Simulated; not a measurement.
# What ZnBr2 (model cell, started as rutile) distorts into

Aim: this structure of ZnBr2 (model cell, started as rutile) is to be tested for unstable modes, and one is followed downhill.

Calculated with an electronic-structure code; DFT PBEsol, scalar-relativistic, plane waves, PAW.

The structure was built from a prototype and need not be the compound's stable phase.

**1. Starting point**

The structure is tetragonal, space group P4_2/mnm (No. 136). Conventional cell: a = 6.378 Å, b = 6.378 Å, c = 3.710 Å, α = 90.00°, β = 90.00°, γ = 90.00°. Nearest to Zn lie 6 Br at 2.52 to 2.80 Å. Nearest to Br lie 3 Zn at 2.52 to 2.80 Å. Farther neighbours and most contacts between anions are not listed.

**2. Phonons on a q mesh**

The cell comes from relaxations at this level that are not shown. The mesh has a single point along some directions, so zone-edge points there are not solved. Linear response on a 1×1×2 q mesh gives force constants as far as a supercell of that size would.

File input.yaml:

```yaml
crystal:
  lattice:
    - [6.3778174714, 0.0, 0.0]
    - [0.0, 6.3778174714, 0.0]
    - [0.0, 0.0, 3.7095408363]
  atoms:
    - { symbol: Zn, position: [0.0, 0.0, 0.0] }
    - { symbol: Zn, position: [0.5, 0.5, 0.5] }
    - { symbol: Br, position: [0.3103537835, 0.3103537835, 0.0] }
    - { symbol: Br, position: [0.6896462165, 0.6896462165, 0.0] }
    - { symbol: Br, position: [0.8103537835, 0.1896462165, 0.5] }
    - { symbol: Br, position: [0.1896462165, 0.8103537835, 0.5] }
kpoints:
  mp_grid: { grid: [4, 4, 6] }
hamiltonian:
  xc: pbesol
scf:
  occupations: { method: fixed }
output:
  eigenvalues: true
phonons:
  method: dfpt
  dielectric: true
  rigid_motions: translations
  raman: true
  qmesh: [1, 1, 2]
  temperatures: { t_max: 1000, t_step: 50 }
  qpath:
    path:
      - [[0.0, 0.0, 0.0], [0.0, 0.5, 0.0], [0.5, 0.5, 0.0], [0.0, 0.0, 0.0], [0.0, 0.0, 0.5], [0.0, 0.5, 0.5], [0.5, 0.5, 0.5], [0.0, 0.0, 0.5]]
      - [[0.0, 0.5, 0.0], [0.0, 0.5, 0.5]]
      - [[0.5, 0.5, 0.0], [0.5, 0.5, 0.5]]
    npoints: 10
```

The run is started by

```
dft run input.yaml --threads 8 --pin off --max-ram 14336MiB --backend cpu --events-out ev --progress --plain --runs-dir out
```

Numbers of over 12 decimals in the logs are rounded to 6 here.

The log of the run:

```text
Warning: phonons: the dynamical matrix that this run interpolates holds no multipole term above the dipole-dipole one, and a site of this crystal is no centre of inversion, so its interpolated transverse optical and acoustic branches and sound speeds can stay off near Gamma, and the density of states and the thermodynamics with them. What a run solves at a wave vector of phonons.qpoints, Gamma apart, where the deck admits one, is free of this, and under fd what a larger phonons.supercell samples
Engine: dft, x86_64-unknown-linux-gnu
Pseudopotentials: kind: paw
Pseudopotential: Zn, paw, valence charge 12, recommended cutoff 420 eV (normal), Zn.paw
Pseudopotential: Br, paw, valence charge 7, recommended cutoff 420 eV (normal), Br.paw
Functional definition: PBEsol
  exchange = pbesol_x
  correlation = pbesol_c
Crystal: 6 atoms, lattice volume = 150.891 Å³
Basis set: ecut = 420 eV, 2969 PW (Γ), exchange–correlation on 96×96×60 points (8 copies of the dense FFT grid, shifted against one another)
Bands: 32, of which v1, the nominal top of the filled ones, is band 26 counted from 1 (25 counted from 0)
Symmetry: 16 space group operations
k-points: 52 of 96 (irreducible under 1 space group operation, time reversal used)
Non-local potential: Zn, projectors of the file, l = 0: 2, l = 1: 2, l = 2: 3, l = 3: 1
Non-local potential: Br, projectors of the file, l = 0: 2, l = 1: 2, l = 2: 2
PAW form: soft (Blöchl's): semilocal exchange-correlation on the pseudo side does not see the compensation charge
PAW frozen core: Zn, regenerated for the run's functional, and the local potential with it (the file was generated under x = pbe(κ = 0.804, μ = 0.219515), c = pbe(β = 0.066725))
PAW frozen core: Br, regenerated for the run's functional, and the local potential with it (the file was generated under x = pbe(κ = 0.804, μ = 0.219515), c = pbe(β = 0.066725))
PAW one-centre angular grid: Zn, 590 points (default); XC on 64 Gauss nodes
PAW one-centre angular grid: Br, 110 points (default); XC on 64 Gauss nodes
Initial density: superposition of atomic densities (neutral atoms: chi_scale 0, normalization atom), corrected by the library's trained network
Initial wavefunctions: pseudopotential atomic-orbital guess
Functional: x = pbesol(κ = 0.804, μ = 0.123457), c = pbesol(β = 0.046)
SCF iter   1: F=—  HF=-17512.164432 eV  |F-HF|=—  |Δ(HF+E_count)|=         —  Δρ=3.34e-3  dr2=1.58e-2  ethr=1.77e-3  ⟨swp⟩=5.9  Hψ=7235  notcnv=0  defer=210
preconditioner: auto → Resta (q_TF=auto, 2.284 Å⁻¹)  ε∞=4.8  [insulator: Δε(μ)=1.734 eV  Ē_g=11.163 eV  n_scr=38 (ndim 8)  ℏωp=21.8 eV  f_vac=0.049  ε∞_Penn≈4.8]
SCF iter   2: F=—  HF=-17512.161998 eV  |F-HF|=—  |Δ(HF+E_count)|=   2.43e-3  Δρ=1.41e-3  dr2=4.83e-3  ethr=3.03e-5  ⟨swp⟩=2.2  Hψ=3429  notcnv=0  defer=208
SCF iter   3: F=—  HF=-17512.161338 eV  |F-HF|=—  |Δ(HF+E_count)|=   6.59e-4  Δρ=1.15e-3  dr2=1.04e-3  ethr=9.29e-6  ⟨swp⟩=2.4  Hψ=2861  notcnv=0  defer=208
SCF iter   4: F=—  HF=-17512.160890 eV  |F-HF|=—  |Δ(HF+E_count)|=   4.48e-4  Δρ=2.16e-4  dr2=4.96e-5  ethr=2.00e-6  ⟨swp⟩=2.0  Hψ=2813  notcnv=0  defer=208
SCF iter   5: F=—  HF=-17512.160902 eV  |F-HF|=—  |Δ(HF+E_count)|=   1.23e-5  Δρ=7.42e-5  dr2=1.34e-5  ethr=9.54e-8  ⟨swp⟩=2.0  Hψ=2913  notcnv=0  defer=193
SCF iter   6: F=—  HF=-17512.160900 eV  |F-HF|=—  |Δ(HF+E_count)|=   2.69e-6  Δρ=1.69e-5  dr2=5.91e-7  ethr=2.58e-8  ⟨swp⟩=2.5  Hψ=3084  notcnv=0  defer=129
SCF iter   7: F=—  HF=-17512.160901 eV  |F-HF|=—  |Δ(HF+E_count)|=   1.34e-6  Δρ=3.34e-6  dr2=2.22e-8  ethr=1.14e-9  ⟨swp⟩=2.4  Hψ=2850  notcnv=0  defer=109
SCF iter   8: F=—  HF=-17512.160901 eV  |F-HF|=—  |Δ(HF+E_count)|=   1.29e-8  Δρ=7.90e-7  dr2=1.92e-9  ethr=4.27e-11  ⟨swp⟩=2.0  Hψ=2744  notcnv=0  defer=109
SCF iter   9: F=-17512.160901 eV  HF=-17512.160901 eV  |F-HF|=1.56e-10  |Δ(HF+E_count)|=   2.22e-9  Δρ=2.01e-7  dr2=9.11e-11  ethr=1.00e-12  ⟨swp⟩=14.3  Hψ=13952  notcnv=0
SCF 1 converged in 9 iterations: F = -17512.160901 eV  dr2 = 9.11e-11
  greatest PAW one-centre occupation: 0.989 electrons in one spin orbital (limit 2), on the Zn atom at site 0 (counted from 0), in its partial waves of l = 2
DFPT response loops at Γ: preconditioner auto → Resta (q_TF=auto, 2.284 Å⁻¹)  ε∞=5.8 (no band partly filled); β = 1.00, the filter's whole step (`scf.mixing.beta` (0.50) is not read by the response loops at its default; to damp them type it under 1.00, their step now; it binds the ground state too); Broyden in place of MSR1
── the response to a field inside a basis, on 8×8×12 k-points: an SCF that follows is theirs, and a resumed run solves both again ──
Bands: 27, of which v1, the nominal top of the filled ones, is band 26 counted from 1 (25 counted from 0)
k-points: 60
Initial density: handed on by an earlier stage of this run
Initial wavefunctions: pseudopotential atomic-orbital guess (no wavefunctions were taken with the density)
Eigensolver: Dense (60 Hₖ)
SCF iter   1: F=—  HF=-17512.130995 eV  |F-HF|=—  |Δ(HF+E_count)|=         —  Δρ=2.05e-4  dr2=2.33e-5  ethr=1.00e-1
preconditioner: auto → Resta (q_TF=auto, 2.284 Å⁻¹)  ε∞=7.4  [insulator: Δε(μ)=1.873 eV  Ē_g=8.647 eV  n_scr=38 (ndim 8)  ℏωp=21.8 eV  f_vac=0.048  ε∞_Penn≈7.4]
SCF iter   2: F=—  HF=-17512.131009 eV  |F-HF|=—  |Δ(HF+E_count)|=   1.41e-5  Δρ=1.37e-4  dr2=1.22e-5  ethr=4.49e-8
SCF iter   3: F=—  HF=-17512.131015 eV  |F-HF|=—  |Δ(HF+E_count)|=   6.24e-6  Δρ=5.72e-5  dr2=2.45e-6  ethr=2.34e-8
SCF iter   4: F=—  HF=-17512.131013 eV  |F-HF|=—  |Δ(HF+E_count)|=   2.25e-6  Δρ=6.77e-6  dr2=4.41e-8  ethr=4.71e-9
SCF iter   5: F=—  HF=-17512.131013 eV  |F-HF|=—  |Δ(HF+E_count)|=   1.09e-7  Δρ=1.96e-6  dr2=6.24e-9  ethr=8.48e-11
SCF iter   6: F=—  HF=-17512.131013 eV  |F-HF|=—  |Δ(HF+E_count)|=   4.58e-9  Δρ=5.09e-7  dr2=7.70e-10  ethr=1.20e-11
SCF iter   7: F=-17512.131013 eV  HF=-17512.131013 eV  |F-HF|=6.18e-11  |Δ(HF+E_count)|=  7.60e-10  Δρ=1.49e-7  dr2=7.77e-11  ethr=1.48e-12
SCF 1 converged in 7 iterations: F = -17512.131013 eV  dr2 = 7.77e-11
  greatest PAW one-centre occupation: 0.989 electrons in one spin orbital (limit 2), on the Zn atom at site 1 (counted from 0), in its partial waves of l = 2
DFPT response loops at Γ: preconditioner auto → Resta (q_TF=auto, 2.284 Å⁻¹)  ε∞=5.7 (no band partly filled); β = 1.00, the filter's whole step (`scf.mixing.beta` (0.50) is not read by the response loops at its default; to damp them type it under 1.00, their step now; it binds the ground state too); Broyden in place of MSR1
DFPT response loops at Γ: mixed as the last ones told, above
[...]
Γ frequencies (cm⁻¹): -46.08 -46.08 -3.44 0.00 0.00 0.00 59.96 76.82 85.60 85.60 87.97 87.97 150.18 164.04 170.11 187.30 194.95 194.95
  ε∞ (high-frequency dielectric tensor):
        4.936162     0.000000     0.000000
        0.000000     4.936162     0.000000
        0.000000     0.000000     5.176417
  softest optical mode at Γ: -46.08 cm⁻¹; the repairs (sum rule, projections) moved no ω² at Γ by more than (1.32 cm⁻¹)²
  Born effective charges Z* (e; rows j = field, columns β = displacement):
    site 0:
         2.60552    0.42114    0.00000
         0.42114    2.60552    0.00000
         0.00000    0.00000    2.89768
    site 1:
         2.60552   -0.42114    0.00000
        -0.42114    2.60552    0.00000
         0.00000    0.00000    2.89768
    site 2:
        -1.30276   -0.69790    0.00000
        -0.69790   -1.30276    0.00000
         0.00000    0.00000   -1.44884
    site 3:
        -1.30276   -0.69790    0.00000
        -0.69790   -1.30276    0.00000
         0.00000    0.00000   -1.44884
    site 4:
        -1.30276    0.69790    0.00000
         0.69790   -1.30276    0.00000
         0.00000    0.00000   -1.44884
    site 5:
        -1.30276    0.69790    0.00000
         0.69790   -1.30276    0.00000
         0.00000    0.00000   -1.44884
  Z* charge neutrality: 6.474e-3 e pre-enforcement
  solved inside a basis spanned on kpoints, on 8×8×12 k-points transformed towards the longest dipole: ε∞ is read to err by 2.6e-2, Z* by 3.3e-2 e (field_mesh: kpoints solves on kpoints); Z* is corrected for what the basis lacks
  Raman tensors (in the event stream and the table raman_tensors.tsv): an entry may err by 8.8e-3 Å², one of the second-order susceptibility by 1.0e-18 pm/V (basis, points and sum rule); their sum over the sites missed zero by 1.776e-15 Å² ahead of its enforcement
  optical modes at Γ without the LO–TO term, one row a degenerate level:
      ω (cm⁻¹)  modes    IR ((D/Å)²/amu)  static Raman (Å⁴/amu)  depolarisation
        -46.08      2            10.7218                 0.0000               —
         -3.44      1             0.0000                 0.2803           0.750
         59.96      1             0.0000                 0.0000               —
         76.82      1             0.0000                 0.0000               —
         85.60      2             0.2517                 0.0000               —
         87.97      2             0.0000                 4.3397           0.750
        150.18      1             0.0000               238.2765           0.012
        164.04      1             8.3502                 0.0000               —
        170.11      1             0.0000                 0.0000               —
        187.30      1             0.0000                 8.5310           0.750
        194.95      2             3.9044                 0.0000               —
  optical modes at Γ + LO–TO along q̂ = [1.0000, 0.0000, 0.0000]:
      ω (cm⁻¹)  modes    IR ((D/Å)²/amu)  static Raman (Å⁴/amu)  depolarisation
        -46.08      1             5.3609                 0.0000               —
         -3.44      1             0.0000                 0.2803           0.750
         59.96      1             0.0000                 0.0000               —
         76.82      1             0.0000                 0.0000               —
         81.78      1             0.3218                 0.0000               —
         85.60      1             0.1259                 0.0000               —
         87.97      2             0.0000                 4.3397           0.750
        107.34      1             3.1481                 0.0000               —
        150.18      1             0.0000               238.2765           0.012
        164.04      1             8.3502                 0.0000               —
        170.11      1             0.0000                 0.0000               —
        187.30      1             0.0000                 8.5310           0.750
        194.95      1             1.9522                 0.0000               —
        215.18      1             3.9690                 0.0000               —
  optical modes at Γ + LO–TO along q̂ = [0.0000, 1.0000, 0.0000]:
      ω (cm⁻¹)  modes    IR ((D/Å)²/amu)  static Raman (Å⁴/amu)  depolarisation
        -46.08      1             5.3609                 0.0000               —
         -3.44      1             0.0000                 0.2803           0.750
         59.96      1             0.0000                 0.0000               —
         76.82      1             0.0000                 0.0000               —
         81.78      1             0.3218                 0.0000               —
         85.60      1             0.1259                 0.0000               —
         87.97      2             0.0000                 4.3397           0.750
        107.34      1             3.1481                 0.0000               —
        150.18      1             0.0000               238.2765           0.012
        164.04      1             8.3502                 0.0000               —
        170.11      1             0.0000                 0.0000               —
        187.30      1             0.0000                 8.5310           0.750
        194.95      1             1.9522                 0.0000               —
        215.18      1             3.9690                 0.0000               —
  optical modes at Γ + LO–TO along q̂ = [0.0000, 0.0000, 1.0000]:
      ω (cm⁻¹)  modes    IR ((D/Å)²/amu)  static Raman (Å⁴/amu)  depolarisation
        -46.08      2            10.7218                 0.0000               —
         -3.44      1             0.0000                 0.2803           0.750
         59.96      1             0.0000                 0.0000               —
         76.82      1             0.0000                 0.0000               —
         85.60      2             0.2517                 0.0000               —
         87.97      2             0.0000                 4.3397           0.750
        150.18      1             0.0000               238.2765           0.012
        170.11      1             0.0000                 0.0000               —
        187.30      1             0.0000                 8.5310           0.750
        194.95      2             3.9044                 0.0000               —
        222.96      1             8.3502                 0.0000               —
--- Phonons (arbitrary-q DFPT): 2 irreducible q on the 1×1×2 mesh ---
  q = [0.0000, 0.0000, 0.0000] (star 1, of the zone-centre solve; hermiticity 8.77e-6, symmetrization 4.14e-6): -46.08 -46.08 -3.44 -0.00 -0.00 -0.00 59.96 76.82 85.60 85.60 87.97 87.97 150.18 164.04 170.11 187.30 194.95 194.95
  q = [0.0000, 0.0000, -0.5000] (star 1, 4 solved perturbations in 136 linear systems a pass and spin channel, the states on 40 of 96 k-point pairs; hermiticity 2.93e-7, symmetrization 1.08e-12): -51.01 -51.01 49.98 49.98 51.78 51.78 67.32 67.32 106.37 106.37 137.38 137.38 154.98 154.98 173.51 173.51 205.29 205.29
  sum rule: each row above includes the acoustic sum rule's correction from the zone centre's row sums; it moved no ω² by more than (0.39 cm⁻¹)²
  mesh force constants: q→R imaginary residual 0.00e0; ASR residual 3.614e-5 → 0.000e0 eV/Å²; symmetrization residual 4.441e-15 eV/Å²
  interpolated dispersion: 94 rows × 18 modes
  density of states and harmonic sums: on the 10×10×18 q-mesh, interpolated from the force constants of a 1×1×2 supercell (with the dipole–dipole term)
  largest difference from the sums on the solved wave vectors: F 6.83e-1 eV, S 9.12e-4 and C_V 2.29e-4 eV/K
  zero-point energy: 0.113567 eV/cell   skipped modes (ω ≤ 0): 285, of them read as no rigid motion or as one in doubt: 282 (1.337e0 modes/cell left out, lowest -52.48 cm⁻¹)   left out of the sums: 7.44e-2 of the cell's modes: C_V's classical limit lies that fraction below 3 k_B per atom; for a crystal, a wire or a layer, F and S can be off by more, and a phonons.interpolated_qmesh denser along its periods is the remedy for the sampling
[key lines of the parts left out:]
SCF converged after 9 iterations
Free energy (F): -17512.160901 eV
Fermi energy:    3.815383 eV
```

The job ended after 3.2 min (8 threads of Intel Xeon 6975P-C (Granite Rapids), shared host; peak memory 3.6 GiB).

Numbers from this step:

* gap on the k-mesh: 1.788 eV
* volume per atom: 25.15 Å³
* sum-rule residual before enforcement: 3.61e-5 eV/Å²
* miss of the charge sum rule: 0.006474 e
* estimated error of the dielectric tensor: 0.02650
* estimated error of the Born charges: 0.03295 e
* point group: 4/mmm
* highest optical mode at the zone centre (no LO-TO term): 194.9 cm⁻¹
* lowest optical zone-centre mode: -46.08 cm⁻¹
* mean high-frequency dielectric constant: 5.016
* largest Born charge (third of the trace): 2.703 e
* top of the zone-centre spectrum with the field: 223.0 cm⁻¹
* lowest mode on the q mesh (acoustic modes at Γ apart): -51.01 cm⁻¹
* highest frequency at a solved wavevector (no LO-TO term at Γ): 205.3 cm⁻¹

Frequencies (cm⁻¹) solved at each irreducible wavevector; negative means imaginary. Frequencies by wavevector, by row:

```
q in reciprocal lattice units  star  mode 1  mode 2  mode 3  mode 4  mode 16  mode 17  mode 18
                        0 0 0     1   -46.1   -46.1    -3.4       0    187.3    194.9    194.9
                     0 0 -0.5     1     -51     -51      50      50    173.5    205.3    205.3
```

Symmetry leaves 2 wavevectors to solve. The lowest mode among them, the acoustic zeros apart, lies at q = (0, 0, -0.5) and is imaginary, 51.0i cm⁻¹, so the energy falls along it.

The log warns of the k mesh: “the force constants stand on the 4×4×6 k-mesh, whose period is 9.90 times the interband length at k = (0.0000, 0.0000, 0.0000), direct gap 1.788 eV, under 14: take them and everything formed from them as unconverged”.

**3. The mode frozen in, largest atomic shift 0 Å**

The mode followed lies at Γ with frequency 46.1i cm⁻¹ and is 2-fold degenerate, one of the unstable modes though not the softest. At small amplitude the distorted cell has space group no. 38 by a symmetry search on the positions. The undistorted cell that holds it gives the zero of energy on the same k mesh.

input.yaml, the sections that differ from step 2:

```yaml
scf:
  occupations: { method: gaussian, width: 0.02 }
output:
  forces: true
  stress: true
  eigenvalues: true
# crystal, kpoints, hamiltonian: as in step 2
# phonons: removed
```

The log of the run:

```text
[...]
Crystal: 6 atoms, lattice volume = 150.891 Å³
Basis set: ecut = 420 eV, 2969 PW (Γ), exchange–correlation on 90×90×50 points (8 copies of the dense FFT grid, shifted against one another)
Bands: 32, of which v1, the nominal top of the filled ones, is band 26 counted from 1 (25 counted from 0)
Symmetry: 16 space group operations
[...]
k-points: 24 of 96
[...]
k-point 0: bands = [... 22 lower, 3.4186, 3.4927, 3.4927, 3.8154, 5.6035, 8.3716, 9.3160, 9.3160, ... 1 higher]
  k-point 1: bands = [... 22 lower, 2.5143, 3.5096, 3.5096, 3.6693, 6.4725, 9.0987, 9.8418, 10.2961, ... 1 higher]
  k-point 2: bands = [... 22 lower, 1.8886, 3.2193, 3.2475, 3.2475, 6.8213, 8.5145, 10.6059, 10.9489, ... 1 higher]
  k-point 23: bands = [... 22 lower, 2.9616, 2.9616, 3.0016, 3.0016, 6.6884, 6.6884, 10.1404, 10.1404, ... 1 higher]
[key lines of the parts left out:]
SCF converged after 7 iterations
Free energy (F): -17512.160901 eV
Fermi energy:    4.709466 eV
P = ⅓ Tr σ = 0.0002 GPa (0.002 kbar)
```

The job ended after 1.3 s (8 threads; peak memory 0.62 GiB; 7.1 s of CPU time).

Numbers from this step:

```yaml
pressure: 2.17e-4 GPa
energy_from_the_undistorted_cell: 0 meV/atom
```

At this level the gap is 1.79 eV on the k-mesh of the self-consistent run, which can miss the band edges.

(Continued in part 2 of 3.)

[Logs are printed without paths, hosts, clocks, repeated set-up lines and the standing remarks that a program may print on its own settings, such as how far it seeks lower states.]

[Hosts, paths, dates, database ids (printed as entryN), source tags and the programs' standing remarks are cut or masked in the printed files.]
